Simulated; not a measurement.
## A low-energy model for FeI2 (1T sheet): bands, U and J

Wanted: the parameters of a Hubbard-Kanamori model for FeI2 (1T sheet).

Method: non-magnetic PBEsol, then constrained RPA, plane waves, PAW.

## (1) Starting point

The cell holds 3 atoms: 1 Fe and 2 I. Cell: a = 3.790 Å, b = 3.790 Å, c = 30.583 Å, α = 90.0°, β = 90.0°, γ = 120.0°. Vacuum lies along c.

The structure was relaxed with PBEsol. The structure was generated from a model, not taken from a measurement. The runs that relaxed it are not among those shown. The program's search for lower electronic states was switched off, so nothing shows that the state found is the lowest. Spin-orbit coupling is left out unless a step names it. The default PAW set here is soft_2. Its files were made with PBE. The Coulomb interaction is cut off across the vacuum.

## (2) PBEsol bands and orbital weights

This step: DFT, PBEsol, plane waves, PAW.

File input.yaml:

```yaml
crystal:
  lattice:
    - [0.0, 2.67961733, 2.67961733]
    - [2.67961733, -2.67961733, 0.0]
    - [17.65698339, 17.65698339, -17.65698339]
  atoms:
    - { symbol: Fe, position: [0.0, 0.0, 0.3170311585] }
    - { symbol: I, position: [0.3333333333, 0.6666666667, 0.3614198173] }
    - { symbol: I, position: [0.6666666667, 0.3333333333, 0.2726424996] }
  periodic: [true, true, false]
kpoints:
  mp_grid: { grid: [6, 6, 1] }
  band_path:
    path:
      - [0.0, 0.0, 0.0]
      - [0.5, 0.0, 0.0]
      - [0.33333333, 0.33333333, 0.0]
      - [0.0, 0.0, 0.0]
    npoints: 10
hamiltonian:
  xc: pbesol
scf:
  occupations: { method: gaussian, width: 0.08 }
  n_extra_bands: 19
  max_iter: 150
  lower_state_search: "off"
output:
  eigenvalues: true
  forces: true
  stress: true
  fatbands: true
  write_density: true
  write_potential: true
  elf: true
  volumetric_format: npy
```

Launch:

```sh
> dft run input.yaml --threads 8 --pin off --max-ram 14745MiB --backend cpu --events-out ev --progress --plain --runs-dir out
```

Numbers of over 12 decimals in the logs are rounded to 6 here.

Log:

```text
scf.n_extra_bands = 19 over 25 filled bands (N_el = 50.0): the run solves 44 bands
Engine: dft, aarch64-unknown-linux-gnu
Pseudopotentials: kind: paw
Pseudopotential: Fe, paw, valence charge 16, recommended cutoff 420 eV (normal), Fe.paw
Pseudopotential: I, paw, valence charge 17, recommended cutoff 420 eV (normal), I.paw
Functional definition: PBEsol
  exchange = pbesol_x
  correlation = pbesol_c
Crystal: 3 atoms, lattice volume = 380.350 Å³
Basis set: ecut = 420 eV, 7459 PW (Γ), exchange–correlation on 54×54×432 points (8 copies of the dense FFT grid, shifted against one another)
Bands: 44, of which v1, the nominal top of the filled ones, is band 25 counted from 1 (24 counted from 0)
Symmetry: 12 space group operations
Space group: P-3m1 (ITA 164), of the structure as read, at distance tolerance 7.2e-5 Å
k-points: 7 of 36
Non-local potential: Fe, projectors of the file, l = 0: 3, l = 1: 2, l = 2: 3, l = 3: 1
Non-local potential: I, projectors of the file, l = 0: 2, l = 1: 2, l = 2: 2, l = 3: 2
PAW form: soft (Blöchl's): semilocal exchange-correlation on the pseudo side does not see the compensation charge
PAW frozen core: Fe, regenerated for the run's functional, and the local potential with it (the file was generated under x = pbe(κ = 0.804, μ = 0.219515), c = pbe(β = 0.066725))
PAW frozen core: I, regenerated for the run's functional, and the local potential with it (the file was generated under x = pbe(κ = 0.804, μ = 0.219515), c = pbe(β = 0.066725))
PAW one-centre angular grid: Fe, 590 points (default); XC on 64 Gauss nodes
PAW one-centre angular grid: I, 590 points (default); XC on 64 Gauss nodes
Initial density: superposition of atomic densities (neutral atoms: chi_scale 0, normalization atom), corrected by the library's trained network
Initial wavefunctions: pseudopotential atomic-orbital guess
Functional: x = pbesol(κ = 0.804, μ = 0.123457), c = pbesol(β = 0.046)
SCF iter   1: F=—  HF=-19313.332606 eV  |F-HF|=—  |Δ(HF+E_count)|=         —  Δρ=5.40e-3  dr2=5.87e-2  ethr=1.77e-3  ⟨swp⟩=12.7  Hψ=2171  notcnv=0  defer=55
preconditioner: auto → Resta (q_TF=auto, 1.945 Å⁻¹)  ε∞=1.6  [insulator: Δε(μ)=0.765 eV  Ē_g=11.707 eV  σ=0.080 eV  W_gap=1.00  n_scr=36 (ndim 8)  ℏωp=8.9 eV  f_vac=0.780  D(μ)=0.00/eV (n_scr^D=0)  ε∞_Penn≈1.6  vacuum switching on, ρ_ref=9.9e-3 e/Å³]
SCF iter   2: F=—  HF=-19313.347976 eV  |F-HF|=—  |Δ(HF+E_count)|=   1.54e-2  Δρ=8.63e-3  dr2=3.14e-1  ethr=1.17e-4  ⟨swp⟩=3.0  Hψ=673  notcnv=0  defer=82
SCF iter   3: F=—  HF=-19313.322243 eV  |F-HF|=—  |Δ(HF+E_count)|=   2.57e-2  Δρ=3.84e-3  dr2=6.00e-2  ethr=1.17e-4  ⟨swp⟩=2.9  Hψ=468  notcnv=0  defer=82
SCF iter   4: F=—  HF=-19313.317025 eV  |F-HF|=—  |Δ(HF+E_count)|=   5.22e-3  Δρ=9.20e-4  dr2=3.15e-3  ethr=1.17e-4  ⟨swp⟩=2.6  Hψ=454  notcnv=0  defer=82
SCF iter   5: F=—  HF=-19313.316854 eV  |F-HF|=—  |Δ(HF+E_count)|=   1.71e-4  Δρ=3.58e-4  dr2=4.57e-4  ethr=6.29e-6  ⟨swp⟩=2.1  Hψ=336  notcnv=0  defer=82
SCF iter   6: F=—  HF=-19313.316840 eV  |F-HF|=—  |Δ(HF+E_count)|=   1.44e-5  Δρ=2.40e-5  dr2=1.81e-6  ethr=9.14e-7  ⟨swp⟩=2.7  Hψ=339  notcnv=0  defer=82
SCF iter   7: F=—  HF=-19313.316916 eV  |F-HF|=—  |Δ(HF+E_count)|=   7.55e-5  Δρ=1.41e-5  dr2=5.34e-7  ethr=3.63e-9  ⟨swp⟩=4.0  Hψ=585  notcnv=0  defer=83
iter 8 met the thresholds in force, and the SCF goes on: an eigenvalue changes by 10.73 meV, over its tolerance of 10.00 meV (output.eigenvalues, Limitations)
SCF iter   8: F=-19313.316916 eV  HF=-19313.316916 eV  |F-HF|=5.44e-8  |Δ(HF+E_count)|=   1.97e-7  Δρ=3.78e-6  dr2=4.56e-8  ethr=2.00e-10  ⟨swp⟩=32.6  Hψ=3994  notcnv=0
SCF iter   9: F=-19313.316916 eV  HF=-19313.316916 eV  |F-HF|=1.25e-8  |Δ(HF+E_count)|=   7.33e-8  Δρ=9.59e-7  dr2=3.55e-9  ethr=9.11e-11  ⟨swp⟩=15.7  Hψ=2279  notcnv=0
SCF 1 converged in 9 iterations: F = -19313.316916 eV  dr2 = 3.55e-9
  greatest PAW one-centre occupation: 1.001 electrons in one spin orbital (limit 2), on the Fe atom at site 0 (counted from 0), in its partial waves of l = 1
NSCF: frozen V_eff on 31 k-points
SCF converged after 9 iterations
an eigenvalue changed by more than its tolerance at an iteration that met the thresholds in force, so the SCF went on 1 time: the last check found none over its tolerance
Free energy (F): -19313.316916 eV
Harris-Foulkes:  -19313.316916 eV  (|F-HF|=1.25e-8)
Internal energy: -19313.316916 eV  (E = F + TS)
E sigma→0 (E₀):  -19313.316916 eV
Fermi energy:    -4.031034 eV
--- Per-component energies (eV) ---
  E_band       = -1726.178461
  E_kinetic    = 735.962671
  E_local      = -119563.103344  (includes V_loc(G=0)·N_el)
  E_nonlocal   = 44.610466
  E_hartree    = 59300.120674
  E_xc         = -372.130233
  E_vxc        = -409.274538  (∫ρ·V_xc dr)
  E_paw        = -10810.051930  (= ΣΔE_a)
  E_vpaw       = -1134.621457  (= ΣTr[D̂ρ^β])
  E_aug_tail   = 0.000876  (compensation charges beyond the density's cutoff)
  E_ewald      = 51350.270417
  E_core_change = 1.003486  (= ΣΔE_core)
  E_smearing   = -0.000000  (= −TS)
  E_closure    = -0.000000  (closes the sum)
  Σ components = -19313.316916   (vs F -19313.316916, Δ=0.00e0)
--- Forces (eV/Å), atoms counted from 1 ---
  atom   1  Fe     0.00000000     0.00000000    -0.00000000
  atom   2  I      0.00264196     0.00264196    -0.00264196
  atom   3  I     -0.00264196    -0.00264196     0.00264196
  max |Σ_I F_I| component: 8.67e-19 eV/Å
--- 2D stress c σ (N/m, compression-positive) ---
        0.015131      -0.007566       0.007566
       -0.007566       0.015131       0.007566
        0.007566       0.007566       0.015131
  P = ½ c Tr σ = 0.0227 N/m
--- Band table (eV; the first three rows and the last of 7) ---
  k-point 0: bands = [... 21 lower, -5.6916, -5.1846, -5.1846, -4.6807, -2.7513, -2.7513, -0.7756 (-0.7762°), -0.5929 (-0.5935°), ... 15 higher]
  k-point 1: bands = [... 21 lower, -6.1681, -5.0846, -4.6865, -4.4295, -3.5709, -3.0017, -0.2872 (-0.2881°), -0.0910 (-0.0935°), ... 15 higher]
  k-point 2: bands = [... 21 lower, -6.7412, -5.1809, -4.6583, -4.5202, -3.4108, -3.0509, -0.7982, 0.5048 (0.5048°), ... 15 higher]
  k-point 6: bands = [... 21 lower, -7.5292, -4.9956, -4.5554, -4.5554, -3.5621, -3.5621, 0.2691, 1.7642, ... 15 higher]
  ° read free of the cell's end (the report's vacuum.weakly_bound_levels)
```

Wall time 7 s (8 threads of Arm Neoverse V1, shared host); peak memory 1 GiB.

Reading the cycles: dr2 is the Hartree energy of the density residual (eV), the measure of convergence; HF is the Harris–Foulkes estimate of the energy, which meets the free energy F at convergence.

Numbers from this step:

```
filled bands         : 25
gap                  : 0.6766 eV
valence top at       : k = (0.200, 0.000, 0.000)
conduction bottom at : k = (0.233, 0.233, 0.000)
least direct gap     : 0.7511 eV
```

The gap is indirect, with the least direct gap 0.07 eV higher.

Electronic bands along the path, in eV, zero at the Fermi level:

| point | band 22 | band 23 | band 24 | band 25 | band 26 | band 27 | band 28 | band 29 |
| --- | --- | --- | --- | --- | --- | --- | --- | --- |
| Γ | -1.66 | -1.15 | -1.15 | -0.65 | 1.28 | 1.28 | 3.26 | 3.44 |
| halfway | -2.28 | -1.11 | -0.58 | -0.39 | 0.38 | 0.96 | 3.64 | 4.31 |
| M | -3.56 | -1.19 | -0.73 | -0.71 | 0.97 | 1.05 | 3.03 | 4.25 |
| halfway | -3.46 | -0.96 | -0.66 | -0.62 | 0.53 | 0.82 | 3.87 | 5.33 |
| K | -3.50 | -0.96 | -0.52 | -0.52 | 0.47 | 0.47 | 4.30 | 5.80 |
| halfway | -2.37 | -0.93 | -0.53 | -0.47 | 0.40 | 0.65 | 4.33 | 4.42 |
| Γ | -1.66 | -1.15 | -1.15 | -0.65 | 1.28 | 1.28 | 3.26 | 3.44 |

Of the projections kept (Fe 3d, I 5p), the largest for each band there; the rest of the weight can lie on other orbitals:

| point | band 22 | band 23 | band 24 | band 25 | band 26 | band 27 | band 28 | band 29 |
| --- | --- | --- | --- | --- | --- | --- | --- | --- |
| Γ | I 5p 0.98 | Fe 3d 0.96 | Fe 3d 0.96 | Fe 3d 0.86 | Fe 3d 0.53 | Fe 3d 0.53 | I 5p 0.03 | - |
| M | I 5p 0.98 | Fe 3d 0.86 | Fe 3d 0.98 | Fe 3d 0.93 | Fe 3d 0.62 | Fe 3d 0.56 | I 5p 0.18 | I 5p 0.01 |
| K | I 5p 0.72 | Fe 3d 0.95 | Fe 3d 0.91 | Fe 3d 0.91 | Fe 3d 0.65 | Fe 3d 0.65 | I 5p 0.17 | Fe 3d 0.02 |
| Γ | I 5p 0.98 | Fe 3d 0.96 | Fe 3d 0.96 | Fe 3d 0.86 | Fe 3d 0.53 | Fe 3d 0.53 | I 5p 0.03 | - |

ELF in the ca plane at fractional y = 0.333, with atoms of I within 0.2 Å of it. It is the smooth field of the valence electrons, not physical close to the nuclei.

Values, 6 rows by 16 columns, each cell a mean:
```
0.00 0.00 0.00 0.00 0.05 0.43 0.73 0.60 0.45 0.25 0.34 0.15 0.02 0.00 0.00 0.00
0.00 0.00 0.00 0.00 0.12 0.64 0.70 0.30 0.49 0.07 0.04 0.02 0.00 0.00 0.00 0.00
0.00 0.00 0.00 0.00 0.10 0.60 0.72 0.37 0.49 0.10 0.10 0.04 0.01 0.00 0.00 0.00
0.00 0.00 0.00 0.00 0.03 0.30 0.65 0.62 0.38 0.35 0.48 0.26 0.04 0.00 0.00 0.00
0.00 0.00 0.00 0.00 0.00 0.03 0.14 0.28 0.21 0.52 0.68 0.52 0.10 0.00 0.00 0.00
0.00 0.00 0.00 0.00 0.00 0.07 0.29 0.42 0.23 0.50 0.66 0.47 0.08 0.00 0.00 0.00
```
Columns run along c (16.0 Å, from fractional 0.03 to 0.56 of the cell), rows up along a (3.8 Å). Atoms in or near the plane, at fractional coordinates: I at (0.27, 0.67).

Electrostatic potential energy in the ca plane at fractional y = 0.333, with atoms of I within 0.2 Å of it. With pseudopotentials it is smooth inside the atoms' cores, unlike the true potential.

Values in eV, 6 rows by 16 columns, each cell a mean:
```
  0   0   0   0   0   0  -9 -18  -8  -3  -3  -1   0   0   0   0
  0   0   0   0   0  -1 -14  -5 -13  -1  -1   0   0   0   0   0
  0   0   0   0   0  -1 -14 -11 -12  -2  -2  -1   0   0   0   0
  0   0   0   0   0   0  -6 -14  -6  -4  -4  -1   0   0   0   0
  0   0   0   0   0   0  -1  -3  -5  -9 -10  -2   0   0   0   0
  0   0   0   0   0   0  -2  -4  -5  -8  -8  -1   0   0   0   0
```
Columns run along c (16.0 Å, from fractional 0.03 to 0.56 of the cell; values clipped at the 3rd and 97th percentile), rows up along a (3.8 Å). Atoms in or near the plane, at fractional coordinates: I at (0.27, 0.67).

## (3) Constrained RPA: Fe eg, bands c1 to c2, 6×6×1 mesh, medium accuracy

Constrained RPA screens the interaction with every transition except those inside the target bands, which a later many-body model would treat itself.

This step: constrained RPA on PBEsol, plane waves, PAW.

input.yaml, the sections that differ from step 2:

```yaml
kpoints:
  mp_grid: { grid: [6, 6, 1] }
output:
  crpa:
    kmesh: [6, 6, 1]
    target_bands: [c1, c2]
    projections: [{ species: Fe, l: d, shell: 3, orbitals: [dz2, dx2-y2] }]
  local_orbitals:
    kmesh: [12, 12, 1]
    orbitals: [{ species: Fe, l: d, shell: 3, orbitals: [dz2, dx2-y2] }]
    window: { bands: [c1, c2] }
    seedname: lo
# crystal, hamiltonian, scf: as in step 2
```

Log:

```text
[...]
Crystal: 3 atoms, lattice volume = 380.350 Å³
Basis set: ecut = 420 eV, 7459 PW (Γ)
Bands: 44, of which v1, the nominal top of the filled ones, is band 25 counted from 1 (24 counted from 0)
Symmetry: 12 space group operations
[...]
k-points: 7 of 36
[...]
SCF iter   1: F=—  HF=-19313.332699 eV  |F-HF|=—  |Δ(HF+E_count)|=         —  Δρ=5.40e-3  dr2=5.87e-2  ethr=1.77e-3  ⟨swp⟩=12.7  Hψ=2171  notcnv=0  defer=55
[...]
SCF iter   8: F=-19313.316923 eV  HF=-19313.316923 eV  |F-HF|=1.65e-8  |Δ(HF+E_count)|=   3.25e-7  Δρ=3.86e-6  dr2=4.66e-8  ethr=2.00e-10  ⟨swp⟩=22.7  Hψ=2689  notcnv=0
SCF 1 converged in 8 iterations: F = -19313.316923 eV  dr2 = 4.66e-8
[...]
NSCF: frozen V_eff on 22 k-points
[...]
cRPA screening: q 1/36
cRPA screening: q 2/36
cRPA screening: q 8/36 (q-point 3)
cRPA screening: q 14/36 (q-point 4)
cRPA screening: q 17/36 (q-point 8)
cRPA screening: q 23/36 (q-point 9)
cRPA screening: q 35/36 (q-point 15)
SCF converged after 8 iterations
Free energy (F): -19313.316923 eV
[...]
Internal energy: -19313.316923 eV  (E = F + TS)
E sigma→0 (E₀):  -19313.316923 eV
Fermi energy:    -4.031097 eV
[...]
--- Band table (eV; the first three rows and the last of 7) ---
  k-point 0: bands = [... 21 lower, -5.6915, -5.1847, -5.1847, -4.6808, -2.7513, -2.7513, -0.7741 (-0.7746°), -0.5922 (-0.5928°), ... 15 higher]
  k-point 1: bands = [... 21 lower, -6.1681, -5.0847, -4.6865, -4.4296, -3.5709, -3.0017, -0.2855 (-0.2865°), -0.0896 (-0.0923°), ... 15 higher]
  k-point 2: bands = [... 21 lower, -6.7412, -5.1810, -4.6583, -4.5203, -3.4109, -3.0510, -0.7981, 0.5055 (0.5054°), ... 15 higher]
  k-point 6: bands = [... 21 lower, -7.5292, -4.9957, -4.5554, -4.5554, -3.5621, -3.5621, 0.2691, 1.7644, ... 15 higher]
  ° read free of the cell's end (the report's vacuum.weakly_bound_levels)
  °? not known for the slab's own: over its row's bound_up_to_ev there, or no deeper under its free states than its continued_xc_part_ev in size
--- cRPA (band scheme, projected local orbitals): target bands 26..27 (1-based), 2 Wannier function(s), 6×6×1 mesh, 54 bands' worth read of 59 solved, ecut_chi 136.0 eV, v(q+G=0) probe_charge, pair densities all_electron ---
  bands read: the sum over 54 bands ends inside a degenerate multiplet in 3 slots, whose members it reads at an even weight; the widest, k=0: bands 54 to 55 (counted from 1) at 1/2 each
  χ-basis size per q: N_G = 1342..1427
  window electrons = 0.0000, filled by tetrahedron_uncorrected; constrained ε̄⁻¹(q = 0, 0) head = 0.458156; min gauge Gram eig = 0.4336
  Kanamori averages over each shell's own Wannier functions (sites counted from 0, functions from 1):
    Site 0, 3D, 2 of 5 d orbitals (Wannier functions 1, 2; wannier90's mr 1, 4):
      screened: U = 1.6435 eV, U' = 1.1052 eV, J = 0.2692 eV
      screened, to within: U = 2.9e-3 eV, U' = 2.9e-3 eV, J = 5.5e-4 eV
      bare: V = 12.1836 eV, V' = 11.2213 eV, J = 0.4811 eV
  Hermiticity witness max|P − P†| over intra, direct and exchange elements: 5.33e-15 eV (screened), 3.55e-15 eV (bare)
  Reality witness max|Im| over intra, direct and exchange elements: 8.01e-16 eV (screened), 1.19e-17 eV (bare)
```

Elapsed: 2.9 min, on 8 threads; peak memory 3.1 GiB; 22 min of CPU time.

This step gave:

* U: 1.643 eV
* U prime (inter-orbital): 1.105 eV
* J: 0.2692 eV
* bare V: 12.18 eV
* bare J: 0.4811 eV
* stated bound on U: 0.002890 eV
* U over bare V: 0.1349
* electrons in the window: 0
* head of the constrained inverse dielectric matrix: 0.4582
* least eigenvalue of the projection's overlap: 0.4336
* target functions: 2
* bands in the sums: 54
* r.m.s. miss of the model bands: 0.001088 eV
* width of the target bands: 0.9851 eV
* weight of the projected orbitals in the window: 0.6020

On the Fe eg shell, screening brings the on-site interaction from 12.2 eV down to U = 1.64 eV.

Kanamori averages over each shell's functions. Crpa shells, by row:

| site | element | shell | orbitals | U (eV) | U' (eV) | J (eV) | bare V (eV) | bare V' (eV) | bare J (eV) | bound on U (eV) |
| --- | --- | --- | --- | --- | --- | --- | --- | --- | --- | --- |
| 1 | Fe | 3D | 2 | 1.643 | 1.105 | 0.2692 | 12.18 | 11.22 | 0.4811 | 0.00289 |

Density-density elements U_iijj, eV. U matrix, by row:

| orbital | Fe1 dz2 | Fe1 dx2-y2 |
| --- | --- | --- |
| Fe1 dz2 | 1.643 | 1.105 |
| Fe1 dx2-y2 | 1.105 | 1.643 |

Exchange elements U_ijji, eV. J matrix, by row:

| orbital | Fe1 dz2 | Fe1 dx2-y2 |
| --- | --- | --- |
| Fe1 dz2 | - | 0.269 |
| Fe1 dx2-y2 | 0.269 | - |

Projected local orbitals of the target window. Electronic bands along the path, in eV, zero at the Fermi level; # counts the bands kept:

| point | #1 | #2 |
| --- | --- | --- |
| Γ | 1.28 | 1.28 |
| halfway | 0.38 | 0.96 |
| M | 0.97 | 1.05 |
| halfway | 0.53 | 0.82 |
| K | 0.47 | 0.47 |
| halfway | 0.40 | 0.65 |
| Γ | 1.28 | 1.28 |

The same for Kohn-Sham, solved directly:

| point | #1 | #2 |
| --- | --- | --- |
| Γ | 1.28 | 1.28 |
| M | 0.97 | 1.05 |
| K | 0.47 | 0.47 |
| Γ | 1.28 | 1.28 |

The first set of electronic bands as a text plot (rows in eV):

```
    1.3 |***                                                    *
    1.2 |                                                    ***
    1.2 |   **
    1.1 | **
    1.1 |                                                    ***
    1.1 |     **          ****                             **
    1.0 |               **    *
    1.0 |       ********    ***
    0.9 |                 **   ***
    0.9 |                      *  *
    0.8 |               **                     ***       **
    0.8 |   **                     *              **
    0.8 |                       **  *        **            **
    0.7 |
    0.7 |             **             *
    0.6 |                         *                 **
    0.6 |                             **   **
    0.6 |                                             *****
    0.5 |     **    **             *    *             ***
    0.5 |                                **
    0.4 |                           *
    0.4 |                            ****           **
    0.4 |       ****                       **
    0.3 |                                    *******
         Γ                   M           K                      Γ
```

Onsite levels, by row:

| orbital | level less Fermi level (eV) |
| --- | --- |
| Fe1 dz2 | 0.7079 |
| Fe1 dx2-y2 | 0.7079 |

Largest distinct elements between sites. Hoppings, by row:

| from | to | cell | distance (Å) | t (eV) |
| --- | --- | --- | --- | --- |
| Fe1 dx2-y2 | Fe1 dx2-y2 | 0 -2 0 | 7.579 | 0.1281 |
| Fe1 dz2 | Fe1 dz2 | 2 0 0 | 7.579 | 0.0937 |
| Fe1 dz2 | Fe1 dx2-y2 | -2 0 0 | 7.579 | 0.0596 |
| Fe1 dx2-y2 | Fe1 dx2-y2 | 0 -3 0 | 11.37 | 0.0276 |
| Fe1 dz2 | Fe1 dz2 | 0 -1 0 | 3.79 | 0.0265 |
| Fe1 dx2-y2 | Fe1 dx2-y2 | -2 -2 0 | 7.579 | 0.025 |
| Fe1 dx2-y2 | Fe1 dx2-y2 | -1 -1 0 | 3.79 | 0.022 |
| Fe1 dz2 | Fe1 dz2 | 3 3 0 | 11.37 | 0.0196 |
| Fe1 dx2-y2 | Fe1 dz2 | 3 3 0 | 11.37 | -0.0138 |
| Fe1 dz2 | Fe1 dz2 | -2 -1 0 | 6.564 | -0.0131 |
| Fe1 dz2 | Fe1 dz2 | 1 0 0 | 3.79 | 0.0131 |
| Fe1 dx2-y2 | Fe1 dx2-y2 | 1 -2 0 | 10.03 | 0.0101 |

(Part 1 of 3 ends here.)

[Paths, hosts, dates, memory and timing lines, banners, echoed tables and standing remarks are left out of the program output.]

[Logs are printed without paths, hosts, clocks, repeated set-up lines and the standing remarks that a program may print on its own settings, such as how far it seeks lower states.]

[Runs of the session that timed out or met a known fault of the program may be left out.]

[Hosts, paths, dates, database ids (printed as entryN), source tags and the programs' standing remarks are cut or masked in the printed files.]
